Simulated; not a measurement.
# BiSb (model cell, started as rocksalt type): a soft mode frozen in, part 3 of 3

Wanted: the energy along a soft mode of BiSb (model cell, started as rocksalt type) and the structure at the end.

DFT PBE, scalar-relativistic, plane waves, PAW.

So far. Step 5 (Energy along the mode, all amplitudes (two of the runs …): The lowest of the steps tried is at 0.22 Å, 26.9 meV/atom below the parent; the bottom of the well need not coincide with a step. Step 7 (The new phase in its own primitive cell): The largest force component left is 0.43 meV/Å and the pressure is -0.003 GPa, within the tolerances set. The cell now holds 34.42 Å³/atom. The relaxed cell has a = 4.488, c = 11.841 Å (conventional setting).

The structure was built from a prototype and need not be the compound's stable phase.

In doubt: the program warns that the response may not be converged on this k-mesh, which bears on the force constants and all frequencies.

## 8. Modes of the new phase, k-mesh 9×9×9, occupations fixed

A relaxed structure may still be a saddle point, so its zone-centre modes are computed. The response to a homogeneous field gives the Born charges and the dielectric tensor.

Input file input.yaml:

```yaml
crystal:
  lattice:
    - [2.2437621241, 1.2954366663, 3.9469653993]
    - [-2.2437621241, 1.2954366663, 3.9469653993]
    - [0.0, -2.5908733327, 3.9469653993]
  atoms:
    - { symbol: Sb, position: [0.0210126035, 0.0210126035, 0.0210126035] }
    - { symbol: Bi, position: [0.4872761407, 0.4872761407, 0.4872761407] }
kpoints:
  mp_grid: { grid: [9, 9, 9] }
hamiltonian:
  xc: pbe
scf:
  occupations: { method: fixed }
output:
  eigenvalues: true
phonons:
  method: dfpt
  dielectric: true
  rigid_motions: translations
```

Started as:

```sh
$ dft run input.yaml --threads 4 --pin off --max-ram 7168MiB --backend cpu --events-out ev --progress --plain --runs-dir out
```

Numbers of over 12 decimals in the logs are rounded to 6 here.

Output:

```text
[...]
Crystal: 2 atoms, lattice volume = 68.835 Å³
Basis set: ecut = 420 eV, 1321 PW (Γ), exchange–correlation on 64×64×64 points (8 copies of the dense FFT grid, shifted against one another)
Bands: 19, of which v1, the nominal top of the filled ones, is band 15 counted from 1 (14 counted from 0)
Symmetry: 6 space group operations
k-points: 205 of 729 (irreducible under 2 space group operations, time reversal used)
[...]
SCF iter   1: F=—  HF=-18881.062312 eV  |F-HF|=—  |Δ(HF+E_count)|=         —  Δρ=1.46e-3  dr2=1.69e-3  ethr=1.77e-3  ⟨swp⟩=5.0  Hψ=16470  notcnv=0  defer=400
[...]
SCF iter   9: F=-18881.060460 eV  HF=-18881.060460 eV  |F-HF|=7.28e-12  |Δ(HF+E_count)|=  5.57e-10  Δρ=2.65e-7  dr2=3.86e-11  ethr=1.00e-12  ⟨swp⟩=7.9  Hψ=28377  notcnv=0
SCF 1 converged in 9 iterations: F = -18881.060460 eV  dr2 = 3.86e-11
[...]
NSCF: frozen V_eff on 205 k-points
[...]
DFPT response loops at Γ: preconditioner auto → Resta (q_TF=auto, 2.376 Å⁻¹)  ε∞=14.2 (no band partly filled); β = 1.00, the filter's whole step (`scf.mixing.beta` (0.50) is not read by the response loops at its default; to damp them type it under 1.00, their step now; it binds the ground state too); Broyden in place of MSR1
── the response to a field inside a basis, on 16×16×16 k-points: an SCF that follows is theirs, and a resumed run solves both again ──
Bands: 16, of which v1, the nominal top of the filled ones, is band 15 counted from 1 (14 counted from 0)
k-points: 408 of 4096 (time reversal used)
[...]
Eigensolver: Dense (408 Hₖ)
SCF iter   1: F=—  HF=-18881.049176 eV  |F-HF|=—  |Δ(HF+E_count)|=         —  Δρ=2.67e-4  dr2=8.84e-5  ethr=1.00e-1
[...]
SCF iter   5: F=-18881.049157 eV  HF=-18881.049157 eV  |F-HF|=5.23e-9  |Δ(HF+E_count)|=   2.84e-8  Δρ=4.67e-6  dr2=6.60e-9  ethr=8.75e-10
SCF 1 converged in 5 iterations: F = -18881.049157 eV  dr2 = 6.60e-9
[...]
WARN: field response: inside a basis, on 16×16×16 points, no mesh in reach settles it: take ε∞, Z* and everything formed from them with what they may err, as stated (eps_inf_uncertainty, zstar_uncertainty_e), and compare with field_mesh: kpoints on a denser kpoints.mp_grid
WARN: field response: ε∞ stands inside a basis, on 16×16×16 points; the force constants stand on the 9×9×9 k-mesh, whose period is 3.45 times the interband length at k = (0.3333, 0.3333, 0.4444), direct gap 0.743 eV, under 14: take them and everything formed from them as unconverged, and compare with a denser kpoints.mp_grid
SCF converged after 9 iterations
Free energy (F): -18881.060460 eV
[...]
Internal energy: -18881.060460 eV  (E = F + TS)
E sigma→0 (E₀):  -18881.060460 eV
Fermi energy:    8.887931 eV
[...]
--- Band table (eV; the first three rows and the last of 205) ---
  k-point 0: bands = [... 11 lower, 2.8591, 7.4553, 7.7576, 7.7576, 11.3531, 11.8806, 11.8806, 14.6286]
  k-point 1: bands = [... 11 lower, 2.5399, 7.5060, 7.7343, 7.7819, 11.2018, 11.4936, 11.6112, 14.1449]
  k-point 2: bands = [... 11 lower, 1.7453, 7.5169, 7.6889, 7.9685, 10.4778, 10.8954, 11.0016, 14.1514]
  k-point 204: bands = [... 11 lower, 0.2578, 6.7562, 7.8799, 8.5409, 9.8909, 10.1589, 11.5064, 15.5836]
--- Phonons (Γ-DFPT): 4 representative perturbations + reference, on 205 of 729 k-points (Σ response iterations 12) ---
  k mesh reduced under 2 symmetry operations, with k and −k counted as one. Each operation leaves every solved perturbation unchanged. A smaller set is not considered because the run solves the response to a homogeneous field
  ASR residual: 2.955e-4 → 0.000e0 eV/Å²; symmetrization residual: 3.265e-5 eV/Å²
  ASR residual per site (eV/Å²): 3.38e-5 2.96e-4
  Γ frequencies (cm⁻¹): 0.00 0.00 0.00 91.73 91.73 124.71
  ε∞ (high-frequency dielectric tensor):
      114.575916     0.000000     0.000000
        0.000000   114.575916     0.000000
        0.000000     0.000000    68.472272
  ε⁰ (static dielectric tensor: ions relaxed, cell fixed):
      142.659914    -0.000000     0.000000
       -0.000000   142.659914     0.000000
        0.000000     0.000000    68.715950
  ε⁰ − ε∞ (ionic part):
       28.083999    -0.000000     0.000000
       -0.000000    28.083999     0.000000
        0.000000     0.000000     0.243678
  softest optical mode at Γ: 91.73 cm⁻¹; the repairs (sum rule, projections) moved no ω² at Γ by more than (0.91 cm⁻¹)²
  Born effective charges Z* (e; rows j = field, columns β = displacement):
    site 0:
        -5.04299    0.00000    0.00000
         0.00000   -5.04299   -0.00000
        -0.00000   -0.00000   -0.63867
    site 1:
         5.04299   -0.00000   -0.00000
        -0.00000    5.04299    0.00000
         0.00000    0.00000    0.63867
  Z* charge neutrality: 9.858e-2 e pre-enforcement
  solved inside a basis spanned on kpoints, on 16×16×16 k-points, which do not settle them: ε∞ is read to err by 3.2e3, Z* by 1.4e2 e (field_mesh: kpoints solves on kpoints); Z* is corrected for what the basis lacks
  optical modes at Γ without the LO–TO term, one row a degenerate level:
      ω (cm⁻¹)  modes    IR ((D/Å)²/amu)
         91.73      2            15.2527
        124.71      1             0.1223
  optical modes at Γ + LO–TO along q̂ = [1.0000, 0.0000, 0.0000]:
      ω (cm⁻¹)  modes    IR ((D/Å)²/amu)
         91.73      1             7.6263
        102.35      1             7.6263
        124.71      1             0.1223
  optical modes at Γ + LO–TO along q̂ = [0.0000, 1.0000, 0.0000]:
      ω (cm⁻¹)  modes    IR ((D/Å)²/amu)
         91.73      1             7.6263
        102.35      1             7.6263
        124.71      1             0.1223
  optical modes at Γ + LO–TO along q̂ = [0.0000, 0.0000, 1.0000]:
      ω (cm⁻¹)  modes    IR ((D/Å)²/amu)
         91.73      2            15.2527
        124.93      1             0.1223
```

It took 96 s on 4 threads of Arm Neoverse V2, shared host; peak memory 1.6 GiB; 6.1 min of CPU time.

This step gave:

```
sum-rule residual before enforcement                    : 2.96e-4 eV/Å²
miss of the charge sum rule                             : 0.09858 e
estimated error of the dielectric tensor                : 3185
estimated error of the Born charges                     : 141.4 e
point group                                             : 3m
highest optical mode at the zone centre (no LO-TO term) : 124.7 cm⁻¹
lowest optical zone-centre mode                         : 91.73 cm⁻¹
mean high-frequency dielectric constant                 : 99.21
largest Born charge (third of the trace)                : -3.575 e
mean static dielectric constant                         : 118.0
top of the zone-centre spectrum with the field          : 124.9 cm⁻¹
```

Patterns of degenerate modes are one choice out of their space. The modes at Γ (shares of kinetic energy by element, %):

| mode | frequency (cm⁻¹) | symmetry | Sb % | Bi % |
| --- | --- | --- | --- | --- |
| 1 | 0.0 | acoustic | 37 | 63 |
| 2 | 0.0 | acoustic | 37 | 63 |
| 3 | 0.0 | acoustic | 37 | 63 |
| 4 | 91.7 | E | 63 | 37 |
| 5 | 91.7 | E | 63 | 37 |
| 6 | 124.7 | A1 | 63 | 37 |

Displacements in mode 4 (91.7 cm⁻¹), the largest set to 1:
```
Sb1  1.00  0.00  0.00
Bi2 -0.58  0.00  0.00
```

Displacements in mode 6 (124.7 cm⁻¹), the largest set to 1:
```
Sb1  0.00  0.00  1.00
Bi2  0.00  0.00 -0.58
```

High-frequency dielectric tensor, which the program warns is not settled by the k meshes in reach. Tensor:

|  | x | y | z |
| --- | --- | --- | --- |
| x | 114.6 | 0 | 0 |
| y | 0 | 114.6 | 0 |
| z | 0 | 0 | 68.47 |

Static dielectric tensor, which the program warns is not settled by the k meshes in reach. Tensor:

|  | x | y | z |
| --- | --- | --- | --- |
| x | 142.7 | 0 | 0 |
| y | 0 | 142.7 | 0 |
| z | 0 | 0 | 68.72 |

Optical modes at the zone centre, without and with the macroscopic field of the longitudinal modes; each column is sorted by frequency, so a row need not hold one and the same mode. Modes with and without the field, by row:

| rank among optical modes | no field (cm⁻¹) | q along (1, 0, 0) (cm⁻¹) | q along (0, 0, 1) (cm⁻¹) |
| --- | --- | --- | --- |
| 1 | 91.7 | 91.7 | 91.7 |
| 2 | 91.7 | 102.3 | 91.7 |
| 3 | 124.7 | 124.7 | 124.9 |

Born charge (rows field, columns displacement) (e), principal values of the symmetric part by kind of site:

| atom | atoms with these values | low | middle | high | mean |
| --- | --- | --- | --- | --- | --- |
| Sb1 | 1 | -5.04 | -5.04 | -0.64 | -3.57 |
| Bi2 | 1 | 0.64 | 5.04 | 5.04 | 3.57 |

In full for Bi2:

```
5.04 0.00 0.00
0.00 5.04 0.00
0.00 0.00 0.64
```

Transverse modes. Infrared lines, with heights relative to the strongest:

| position (cm⁻¹) | label | relative intensity |
| --- | --- | --- |
| 92 | E | 100 |
| 125 | A1 | 0.8 |

Before it was imposed, the acoustic sum rule was missed by 3.0e-4 eV/Å² and the charge sum rule by 0.099 e. The charge miss is large and points to the mesh or the basis. The lowest optical mode is real, 91.7 cm⁻¹.

The log warns of the k mesh: “the force constants stand on the 9×9×9 k-mesh, whose period is 3.45 times the interband length at k = (0.3333, 0.3333, 0.4444), direct gap 0.743 eV, under 14: take them and everything formed from them as unconverged”.

## 9. Outcome

```yaml
unstable_mode_of_the_parent: q = (0, 0, 0), 112i cm⁻¹
depth_at_the_lowest_point_sampled: 26.9 meV/atom
largest_atomic_shift_at_that_point: 0.22 Å
space_group_reached_within_0p01_a: R3m
energy_gained_over_the_parent_first_relaxation_on_the_mesh_of_the_frozen_mode: 45.2 meV/atom
volume_per_atom_phase_reached: 34.4 Å³
gap_on_the_k_mesh_phase_reached: 0.299 eV
lowest_optical_zone_centre_mode_phase_reached: 91.7 cm⁻¹
highest_optical_mode_at_the_zone_centre_no_lo_to_term_phase_reached: 125 cm⁻¹
```

What this shows: Along this mode the structure falls into R3m, 45.2 meV/atom below the parent. At the parent's cell the well is 26.89 meV/atom deep on the steps tried, with its lowest point at a shift of 0.22 Å. Relaxing atoms and cell changes the gain by +18.33 meV/atom against the lowest step (energies at zero smearing). The new phase has no imaginary mode at the zone centre of its cell; other wavevectors were not checked. Of the 3 patterns followed to their end from this parent, this one reaches the lowest energy. Each path keeps the symmetry of its pattern, so a lower phase may lie along a pattern not tried. With the field response the log warns that the k mesh is coarse for the force constants too, so the frequencies may not be converged. With no gap, or one that is small against the smearing, the frequencies hang on the k mesh and the smearing, most of all near Kohn anomalies. In at least one run the field response is not settled by the k meshes in reach, so its dielectric tensor, Born charges and longitudinal modes are rough. Spin-orbit coupling is left out, which can matter for the heavy elements here. A phonon run warned that its eigensolver left some bands unconverged in a pass. The starting cell was built on a prototype and not taken from a measurement, so the phase need not exist.

[Logs are printed without paths, hosts, clocks, repeated set-up lines and the standing remarks that a program may print on its own settings, such as how far it seeks lower states.]

[Hosts, paths, dates, database ids (printed as entryN), source tags and the programs' standing remarks are cut or masked in the printed files.]
